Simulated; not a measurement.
# 2H-WOS monolayer in a perpendicular field, part 2 of 4

Wanted: the out-of-plane response of the 2H-WOS monolayer. A positive field points along +c.

Plane-wave DFT, LDA, built-in PAW (the session's first sound run).

So far. Step 2 (Relaxing the slab): The lattice constant a goes from 3.053 to 2.954 Å.

## (3) Atoms held, field 0

A sawtooth potential applies the field, turning back in the middle of the vacuum. With the dipole correction the typed value is the field outside the slab. The induced dipole is small, so the SCF threshold is tight.

The cell differs from the one that the last finished run ended in (c 29.844 → 20.767 Å).

Input file input.yaml:

```yaml
crystal:
  lattice:
    - [2.9544241935, 0.0, 0.0]
    - [-1.4772120967, 2.5586064051, 0.0]
    - [0.0, 0.0, 20.76747689]
  atoms:
    - { symbol: S, position: [0.3333333333, 0.6666666667, 0.4333699297] }
    - { symbol: W, position: [0.0, 0.0, 0.5115610607] }
    - { symbol: O, position: [0.3333333333, 0.6666666667, 0.5666300703] }
kpoints:
  mp_grid: { grid: [18, 18, 1] }
  band_path:
    path: [[0, 0, 0], [0.5, 0, 0], [0.33333333, 0.33333333, 0], [0, 0, 0]]
    npoints: 16
hamiltonian:
  xc: lda
scf:
  occupations: { method: fermi_dirac, width: 0.05 }
  convergence: { dr2_threshold: 1.0e-10 }
efield:
  axis: 3
  dipole_correction: true
  ramp_position: 0.97
  ramp_width: 0.06
  amplitude: 0
output:
  dos: { projected: true, e_range: [-6, 5] }
  bader: true
  write_potential: true
  write_density: true
  volumetric_format: npy
  elf: true
```

Started as:

```sh
> dft run input.yaml --threads 2 --pin off --max-ram 3072MiB --backend cpu --events-out ev --progress --plain --runs-dir out
```

Numbers of over 12 decimals in the logs are rounded to 6 here.

What it wrote:

```text
[...]
Crystal: 3 atoms, lattice volume = 156.986 Å³
Basis set: ecut = 420 eV, 3009 PW (Γ)
Bands: 17, of which v1, the nominal top of the filled ones, is band 13 counted from 1 (12 counted from 0)
Symmetry: 6 space group operations
[...]
k-points: 37 of 324 (time reversal used)
[...]
SCF iter   1: F=—  HF=-11556.193431 eV  |F-HF|=—  |Δ(HF+E_count)|=         —  Δρ=1.05e-2  dr2=2.28e-1  ethr=1.77e-3  p=-0.053 e·Å  D=-6.11e-2 V/Å  ΔV_dip=1.27 eV  dr2_dipole=9.71e-4  V_vac-E_F(+/−)=6.06/4.79 eV  ⟨swp⟩=10.7  Hψ=5017  notcnv=0
efield: sawtooth ramp at fractional position 0.9700 (set: `efield.ramp_position`, or a place that a band, a saddle search or an elastic batch's reference lends), width 0.0600; the density the first Hamiltonian is built on has a dipole p = -0.053 e·Å; the dipole correction subtracts the counter field D = -6.11e-2 V/Å, which shifts the + side's vacuum level by +1.27 eV against the − side's; the planar-averaged density in the ramp window peaks in size at 2.3e-5 e/Å³
[...]
SCF iter   2: F=—  HF=-11556.254373 eV  |F-HF|=—  |Δ(HF+E_count)|=   6.09e-2  Δρ=1.46e-2  dr2=5.34e-1  ethr=8.78e-4  p=-0.032 e·Å  D=-3.74e-2 V/Å  ΔV_dip=0.78 eV  dr2_dipole=3.24e-2  V_vac-E_F(+/−)=5.22/4.44 eV  ⟨swp⟩=3.3  Hψ=1671  notcnv=0  recentre
[...]
SCF iter  11: F=-11556.156391 eV  HF=-11556.156391 eV  |F-HF|=3.64e-11  |Δ(HF+E_count)|=  1.67e-10  Δρ=1.82e-7  dr2=4.34e-11  ethr=1.00e-12  p=-0.069 e·Å  D=-8.00e-2 V/Å  ΔV_dip=1.66 eV  dr2_dipole=6.68e-13  V_vac-E_F(+/−)=5.86/4.20 eV  ⟨swp⟩=5.7  Hψ=2419  notcnv=0
SCF 1 converged in 11 iterations: F = -11556.156391 eV  dr2 = 4.34e-11
[...]
NSCF: frozen V_eff on 49 k-points
efield: sawtooth ramp at fractional position 0.9700 (kept from the solve that this one continues, or follows in the run), width 0.0600; the density the first Hamiltonian is built on has a dipole p = -0.069 e·Å; the dipole correction subtracts the counter field D = -8.00e-2 V/Å, which shifts the + side's vacuum level by +1.66 eV against the − side's; the planar-averaged density in the ramp window peaks in size at 3.9e-6 e/Å³
[...]
SCF converged after 11 iterations
Free energy (F): -11556.156391 eV
[...]
Internal energy: -11556.156391 eV  (E = F + TS)
E sigma→0 (E₀):  -11556.156391 eV
Fermi energy:    -0.094412 eV
Dipole field:    D = -0.079957 V/Å  (p = -0.069367 e·Å, saw-weighted, corrected)
Work function:   Φ+ = 5.8626 eV   Φ− = 4.2021 eV
Levels:          The Fermi level and band energies are counted from a zero that moves with the ramp; work functions are not
[...]
--- Band table (eV; the first three rows and the last of 37) ---
  k-point 0: bands = [... 9 lower, -4.5936, -3.1219, -3.1219, -0.9257, 1.5678, 1.5678, 2.1449, 2.1449]
  k-point 1: bands = [... 9 lower, -4.5756, -3.2469, -3.1762, -0.9752, 1.5003, 1.5822, 2.0291, 2.2034]
  k-point 2: bands = [... 9 lower, -4.6116, -3.5228, -3.3073, -1.1606, 1.3766, 1.5801, 1.8284, 2.4071]
  k-point 36: bands = [... 9 lower, -6.0447, -5.2655, -4.1592, -1.9210, 0.7431, 2.2624, 3.3648, 4.1427]
--- Bader charges: 3 sites ---
  site symbol  charge [e]  shift [e]
     0      S     -0.6000     0.0033
     1      W      1.6407     0.0034
     2      O     -1.0407     0.0001
  estimated error of the sums over rays = 4.2e-4 e
```

Elapsed: 40 s, on 2 threads of AMD EPYC 7R43, shared host; peak memory 0.47 GiB; 78 s of CPU time.

This step gave:

- dipole along the normal: -0.06937 e·Å
- gap along the path: 1.669 eV
- smallest direct gap along the path: 2.476 eV
- step between the vacuum levels: 1.660 eV
- ionisation energy, upper face: 6.694 eV
- electron affinity, upper face: 5.025 eV
- ionisation energy, lower face: 5.033 eV
- gap, the smaller of path and mesh: 1.669 eV

Running mean over a fixed 2.7 Å (it still follows the layers) of the planar mean; the ramp of the sawtooth is left out. Table of electron's electrostatic potential energy less the Fermi level by z:

```csv
z (Å),electron's electrostatic potential energy less the Fermi level (eV)
2.88,4.20
3.32,4.20
3.75,4.20
4.04,4.20
4.47,4.20
4.90,4.20
5.34,4.20
5.77,4.18
6.06,4.16
6.49,4.02
6.92,3.47
7.36,1.75
7.79,-0.659
8.22,-2.96
8.51,-4.32
8.94,-7.24
9.37,-11.1
9.81,-13.8
10.24,-14.4
10.53,-14.1
10.96,-12.9
11.39,-10.7
11.83,-7.04
12.26,-2.70
12.55,-0.234
12.98,2.66
13.41,4.77
13.85,5.67
14.28,5.82
14.71,5.85
15.00,5.86
15.43,5.86
15.86,5.86
16.30,5.86
16.73,5.86
17.02,5.86
17.45,5.86
17.88,5.86
```

The density of states has structure finer than the step of the table below, so its rows give means over 0.2 eV, whole bins alone (the curve runs from -6 to 1.91 eV). Peaks (eV: height): -5.56: 5.26, -4.48: 2.98, -3.88: 13.5, -3.41: 5.82, -2.20: 5.10, 1.17: 5.66, 1.64: 7.50.

The density of states by energy, zero at the Fermi level of the run, which the smearing sets inside the gap; means over each step:

energy (eV), density of states (states/eV a cell) and a bar:
```
     -5.8        2.2 #############
     -5.6        3.1 ##################
     -5.4        0.9 #####
     -5.2        1.3 ########
     -5.0        0.8 #####
     -4.8        0.8 #####
     -4.6        1.1 #######
     -4.4        1.0 ######
     -4.2        1.0 ######
     -4.0        3.2 ###################
     -3.8        5.0 ##############################
     -3.6        2.2 #############
     -3.4        3.7 ######################
     -3.2        1.8 ###########
     -3.0        0.2 #
     -2.8        0.0 
     -2.6        0.0 
     -2.4        0.9 ######
     -2.2        3.7 ######################
     -2.0        2.7 ################
     -1.8        0.8 #####
     -1.6        0.4 ##
     -1.4        0.3 ##
     -1.2        0.3 ##
     -1.0        0.4 ##
     -0.8        0.1 #
     -0.6        0.0 
     -0.4        0.0 
     -0.2        0.0 
      0.0        0.0 
      0.2        0.0 
      0.4        0.0 
      0.6        0.0 
      0.8        0.1 
      1.0        1.5 #########
      1.2        4.2 #########################
      1.4        2.4 ##############
      1.6        3.6 ######################
      1.8        1.8 ##########
```

Projected DOS per atom over height of the atomic layer and energy from the Fermi level. Layers: S W O from below.

Ten even steps from '0' (0.00 states/eV) to '9' (1.90 states/eV), each cell a mean:
```
282
381
260
000
000
000
000
000
000
010
051
194
000
000
751
822
925
201
211
212
214
227
```
Columns: height of the atomic layer (Å) from 9 to 11.8 (not evenly spaced); rows upwards: energy from the Fermi level (eV) from -5.96 to 1.87.

Electronic bands along the path, in eV, zero at the Fermi level of the run, which the smearing sets inside the gap:

```csv
point,band 10,band 11,band 12,band 13,band 14,band 15,band 16,band 17
Γ,-4.50,-3.03,-3.03,-0.83,1.66,1.66,2.24,2.24
halfway,-5.55,-3.78,-3.41,-2.06,1.17,1.65,2.32,3.38
M,-6.19,-3.88,-3.09,-2.18,1.74,2.38,2.91,4.06
halfway,-5.67,-4.52,-3.91,-1.91,1.38,2.37,3.40,3.53
K,-5.95,-5.17,-4.06,-1.83,0.84,2.36,3.46,4.24
halfway,-5.39,-4.24,-3.48,-2.11,1.00,1.96,2.30,3.59
Γ,-4.50,-3.03,-3.03,-0.83,1.66,1.66,2.24,2.24
```

Valence density in the ca plane at fractional y = 0.667, with atoms of S and O within 0.2 Å of it. It is the smooth field of the valence electrons, not physical close to the nuclei.

Ten steps, logarithmic in the rise over the least value, from '0' (0.0 e/Å³) to '9' (6.4 e/Å³), each cell a mean:
```
00000000000000000123334565432100000000000000
00000000000000000123334565432100000000000000
00000000000000001234554455444210000000000000
00000000000000002456665445677420000000000000
00000000000000012465565445899631000000000000
00000000000000012565465445899731000000000000
00000000000000002456665445687520000000000000
00000000000000001245554454454210000000000000
```
Columns run along c (16.0 Å, from fractional 0.09 to 0.86 of the cell), rows up along a (3.0 Å). Atoms in or near the plane, at fractional coordinates: S at (0.43, 0.33), O at (0.57, 0.33).

Electrostatic potential energy in the ca plane at fractional y = 0.667, with atoms of S and O within 0.2 Å of it. With pseudopotentials it is smooth inside the atoms' cores, unlike the true potential.

Ten even steps from '0' (-38 eV) to '9' (6 eV), each cell a mean:
```
99999999999999988874236899999999999999999999
99999999999999988874236899999999999999999999
99999999999999866776557889999999999999999999
99999999999998510267775348999999999999999999
99999999999997201047872004999999999999999999
99999999999997201047871004999999999999999999
99999999999998400267775237999999999999999999
99999999999999865676557889999999999999999999
```
Columns run along c (16.0 Å, from fractional 0.15 to 0.92 of the cell; values clipped at the 3rd and 97th percentile), rows up along a (3.0 Å). Atoms in or near the plane, at fractional coordinates: S at (0.43, 0.33), O at (0.57, 0.33).

ELF in the ca plane at fractional y = 0.667, with atoms of S and O within 0.2 Å of it. It is the smooth field of the valence electrons, not physical close to the nuclei.

Ten even steps from '0' (0.00) to '9' (0.94), each cell a mean:
```
00000000000001233312431110000000000000000000
00000000000001223312431110000000000000000000
00000000000135777742222554210000000000000000
00000000002589987873126888631000000000000000
00000000014799951574147579851000000000000000
00000000014799940474147569852000000000000000
00000000002589986873137888631000000000000000
00000000000246788752223565310000000000000000
```
Columns run along c (16.0 Å, from fractional 0.15 to 0.92 of the cell), rows up along a (3.0 Å). Atoms in or near the plane, at fractional coordinates: S at (0.43, 0.33), O at (0.57, 0.33).

The gap is 1.67 eV, with the valence edge 6.69 eV and the conduction edge 5.03 eV under the upper vacuum level. Spin-orbit coupling, left out in this run, matters for the bands of elements this heavy.

## (4) Atoms held, field 0.05 V/Å

Changes to input.yaml since step 3:

```diff
@@ -24,6 +24,4 @@
   ramp_width: 0.06
-  amplitude: 0
+  amplitude: 0.05
 output:
-  dos: { projected: true, e_range: [-6, 5] }
-  bader: true
   write_potential: true
@@ -31,2 +29 @@
   volumetric_format: npy
-  elf: true
```

What it wrote:

```text
[...]
Crystal: 3 atoms, lattice volume = 156.986 Å³
Basis set: ecut = 420 eV, 3009 PW (Γ)
Bands: 17, of which v1, the nominal top of the filled ones, is band 13 counted from 1 (12 counted from 0)
Symmetry: 6 space group operations
[...]
k-points: 37 of 324 (time reversal used)
[...]
--- Band table (eV; the first three rows and the last of 37) ---
  k-point 0: bands = [... 9 lower, -4.6076, -3.1335, -3.1335, -0.9339, 1.5587, 1.5587, 2.1315, 2.1315]
  k-point 1: bands = [... 9 lower, -4.5893, -3.2588, -3.1879, -0.9835, 1.4911, 1.5728, 2.0152, 2.1903]
  k-point 2: bands = [... 9 lower, -4.6245, -3.5355, -3.3194, -1.1689, 1.3657, 1.5700, 1.8162, 2.3948]
  k-point 36: bands = [... 9 lower, -6.0529, -5.2737, -4.1703, -1.9320, 0.7330, 2.2480, 3.3540, 4.1301]
[key lines of the parts left out:]
SCF converged after 13 iterations
Free energy (F): -11556.153147 eV
Fermi energy:    -0.104045 eV
Dipole field:    D = -0.069635 V/Å  (p = -0.060413 e·Å, saw-weighted, corrected)
```

The job ended after 18 s (2 threads; peak memory 0.44 GiB; 35 s of CPU time).

The dipole is -0.0604 e·Å, 0.00895 e·Å from its value without field, and the gap 1.667 eV.

## (5) Atoms held, field -0.05 V/Å

Changes to input.yaml since step 4:

```diff
@@ -24,3 +24,3 @@
   ramp_width: 0.06
-  amplitude: 0.05
+  amplitude: -0.05
 output:
```

What it wrote:

```text
[...]
Crystal: 3 atoms, lattice volume = 156.986 Å³
Basis set: ecut = 420 eV, 3009 PW (Γ)
Bands: 17, of which v1, the nominal top of the filled ones, is band 13 counted from 1 (12 counted from 0)
Symmetry: 6 space group operations
[...]
k-points: 37 of 324 (time reversal used)
[...]
--- Band table (eV; the first three rows and the last of 37) ---
  k-point 0: bands = [... 9 lower, -4.5798, -3.1104, -3.1104, -0.9176, 1.5768, 1.5768, 2.1582, 2.1582]
  k-point 1: bands = [... 9 lower, -4.5619, -3.2353, -3.1646, -0.9672, 1.5093, 1.5915, 2.0427, 2.2164]
  k-point 2: bands = [... 9 lower, -4.5988, -3.5103, -3.2954, -1.1525, 1.3872, 1.5900, 1.8405, 2.4193]
  k-point 36: bands = [... 9 lower, -6.0366, -5.2574, -4.1481, -1.9102, 0.7531, 2.2766, 3.3754, 4.1552]
[key lines of the parts left out:]
SCF converged after 13 iterations
Free energy (F): -11556.160083 eV
Fermi energy:    -0.084976 eV
Dipole field:    D = -0.090278 V/Å  (p = -0.078321 e·Å, saw-weighted, corrected)
```

The job ended after 18 s (2 threads; peak memory 0.43 GiB).

The dipole is -0.0783 e·Å, -0.00895 e·Å from its value without field, and the gap 1.671 eV.

## (6) Atoms held, field 0.1 V/Å

Changes to input.yaml since step 5:

```diff
@@ -24,3 +24,3 @@
   ramp_width: 0.06
-  amplitude: -0.05
+  amplitude: 0.1
 output:
```

What it wrote:

```text
[...]
Crystal: 3 atoms, lattice volume = 156.986 Å³
Basis set: ecut = 420 eV, 3009 PW (Γ)
Bands: 17, of which v1, the nominal top of the filled ones, is band 13 counted from 1 (12 counted from 0)
Symmetry: 6 space group operations
[...]
k-points: 37 of 324 (time reversal used)
[...]
--- Band table (eV; the first three rows and the last of 37) ---
  k-point 0: bands = [... 9 lower, -4.6218, -3.1453, -3.1453, -0.9423, 1.5494, 1.5494, 2.1179, 2.1179]
  k-point 1: bands = [... 9 lower, -4.6033, -3.2708, -3.1998, -0.9919, 1.4817, 1.5633, 2.0011, 2.1770]
  k-point 2: bands = [... 9 lower, -4.6376, -3.5484, -3.3316, -1.1773, 1.3545, 1.5597, 1.8037, 2.3823]
  k-point 36: bands = [... 9 lower, -6.0614, -5.2821, -4.1816, -1.9431, 0.7227, 2.2335, 3.3430, 4.1173]
[key lines of the parts left out:]
SCF converged after 13 iterations
Free energy (F): -11556.150350 eV
Fermi energy:    -0.113879 eV
Dipole field:    D = -0.059301 V/Å  (p = -0.051447 e·Å, saw-weighted, corrected)
```

The job ended after 19 s (2 threads; peak memory 0.45 GiB).

The dipole is -0.0514 e·Å, 0.0179 e·Å from its value without field, and the gap 1.665 eV.

## (7) Single point, field 0.2 V/Å

Changes to input.yaml since step 6:

```diff
@@ -24,3 +24,3 @@
   ramp_width: 0.06
-  amplitude: 0.1
+  amplitude: 0.2
 output:
```

What it wrote:

```text
[...]
Crystal: 3 atoms, lattice volume = 156.986 Å³
Basis set: ecut = 420 eV, 3009 PW (Γ)
Bands: 17, of which v1, the nominal top of the filled ones, is band 13 counted from 1 (12 counted from 0)
Symmetry: 6 space group operations
[...]
k-points: 37 of 324 (time reversal used)
[...]
--- Band table (eV; the first three rows and the last of 37) ---
  k-point 0: bands = [... 9 lower, -4.6506, -3.1694, -3.1694, -0.9597, 1.5303, 1.5303, 2.0902, 2.0902]
  k-point 1: bands = [... 9 lower, -4.6318, -3.2953, -3.2242, -1.0093, 1.4623, 1.5436, 1.9720, 2.1500]
  k-point 2: bands = [... 9 lower, -4.6643, -3.5747, -3.3566, -1.1947, 1.3310, 1.5386, 1.7780, 2.3569]
  k-point 36: bands = [... 9 lower, -6.0791, -5.2993, -4.2044, -1.9659, 0.7016, 2.2039, 3.3204, 4.0913]
[key lines of the parts left out:]
SCF converged after 14 iterations
Free energy (F): -11556.146103 eV
Fermi energy:    -0.134194 eV
Dipole field:    D = -0.038603 V/Å  (p = -0.033490 e·Å, saw-weighted, corrected)
```

Wall time 18 s (2 threads); peak memory 0.44 GiB; 35 s of CPU time.

The dipole is -0.0335 e·Å, 0.0359 e·Å from its value without field, and the gap 1.661 eV.

## (8) Single point, field 0.3 V/Å

Changes to input.yaml since step 7:

```diff
@@ -24,4 +24,6 @@
   ramp_width: 0.06
-  amplitude: 0.2
+  amplitude: 0.3
 output:
+  dos: { projected: true, e_range: [-6, 5] }
+  bader: true
   write_potential: true
@@ -29 +31,2 @@
   volumetric_format: npy
+  elf: true
```

What it wrote:

```text
[...]
Crystal: 3 atoms, lattice volume = 156.986 Å³
Basis set: ecut = 420 eV, 3009 PW (Γ)
Bands: 17, of which v1, the nominal top of the filled ones, is band 13 counted from 1 (12 counted from 0)
Symmetry: 6 space group operations
[...]
k-points: 37 of 324 (time reversal used)
[...]
k-point 2: bands = [... 9 lower, -4.6916, -3.6017, -3.3823, -1.2127, 1.3060, 1.5167, 1.7511, 2.3308]
  k-point 36: bands = [... 9 lower, -6.0976, -5.3170, -4.2277, -1.9894, 0.6798, 2.1736, 3.2972, 4.0645]
--- Bader charges: 3 sites ---
  site symbol  charge [e]  shift [e]
     0      S     -0.6121     0.0034
     1      W      1.6439     0.0034
     2      O     -1.0318     0.0001
  estimated error of the sums over rays = 4.2e-4 e
[key lines of the parts left out:]
SCF converged after 13 iterations
Free energy (F): -11556.143653 eV
Fermi energy:    -0.155409 eV
Dipole field:    D = -0.017870 V/Å  (p = -0.015503 e·Å, saw-weighted, corrected)
```

The job ended after 41 s (2 threads; peak memory 0.45 GiB; 80 s of CPU time).

The dipole is -0.0155 e·Å, 0.0539 e·Å from its value without field, and the gap 1.658 eV.

## (9) Response, atoms held

This step: plane-wave DFT, LDA, built-in PAW; response to a field along the normal, atoms held.

The dipoles give the slope, and the difference of two potentials shows where the field is screened.

Numbers from this step:

```
equivalent conductor thickness p/(ε₀AE) : 4.289 Å
distance between the outer atoms        : 2.767 Å
```

Dipole of the cell against applied field:

```csv
applied field (V/Å),dipole of the cell (e·Å)
-0.050,-0.0783
0.000,-0.0694
0.050,-0.0604
0.100,-0.0514
0.200,-0.0335
0.300,-0.0155
```

Local field over the applied field, running mean. From the potentials at -0.05 and 0.05 V/Å; running mean over 2.5 Å. The local field over applied field by z:

```csv
z (Å),local field over applied field
4.5,0.999
5.0,0.997
5.5,0.990
6.0,0.969
6.5,0.917
7.0,0.810
7.5,0.653
8.0,0.476
8.5,0.298
9.0,0.161
9.5,0.0847
10.0,0.0582
10.5,0.0732
11.0,0.139
11.5,0.251
12.0,0.404
12.5,0.581
13.0,0.747
13.5,0.879
14.0,0.957
14.5,0.987
15.0,0.996
15.5,0.999
16.0,1.000
16.5,1.000
```

Electrons, planar mean, per unit field. Table of induced electron density by z:

```csv
z (Å),induced electron density (e/Å³ per V/Å)
4.5,4.2e-6
5.0,1.4e-5
5.5,4.3e-5
6.0,1.4e-4
6.5,4.1e-4
7.0,0.00111
7.5,0.00247
8.0,0.00359
8.5,0.00186
9.0,0.00112
9.5,2.4e-4
10.0,-9.9e-4
10.5,2.8e-4
11.0,-1.1e-4
11.5,-0.00202
12.0,-0.00204
12.5,-0.00353
13.0,-0.00177
13.5,-6.0e-4
14.0,-1.7e-4
14.5,-4.7e-5
15.0,-1.2e-5
15.5,-3.4e-6
16.0,-8.9e-7
16.5,-2.6e-7
```

The smaller of the gaps on the path and on the k-mesh, counted as 0 under 0.03 eV. Gap against applied field:

```csv
applied field (V/Å),gap (eV)
-0.050,1.67
0.000,1.67
0.050,1.67
0.100,1.67
0.200,1.66
0.300,1.66
```

By hand: between -0.05 and 0.05 V/Å the dipole changes by 0.01791 e·Å, a slope of 0.1791 e·Å²/V. A perfect conductor of thickness t has p = ε₀AEt, so t = 180.95 × 0.1791 / 7.559 = 4.29 Å (e/ε₀ = 180.95 V·Å, A in Å²).

The induced dipole is that of a conductor 4.29 Å thick.

(Continued in part 3 of 4.)

[Logs are printed without paths, hosts, clocks, repeated set-up lines and the standing remarks that a program may print on its own settings, such as how far it seeks lower states.]

[Hosts, paths, dates, database ids (printed as entryN), source tags and the programs' standing remarks are cut or masked in the printed files.]

[Maps of the electrostatic potential energy from the program leave out the sawtooth potential of an applied field or a dipole correction, so their vacuum need not be flat; planar profiles and work functions include it.]

[The density of states shown here was stored with 400 of the rows of the run's finer table, so its peaks can read low, often by over a quarter, or be missed, and its means over a window can be off by a tenth or more.]
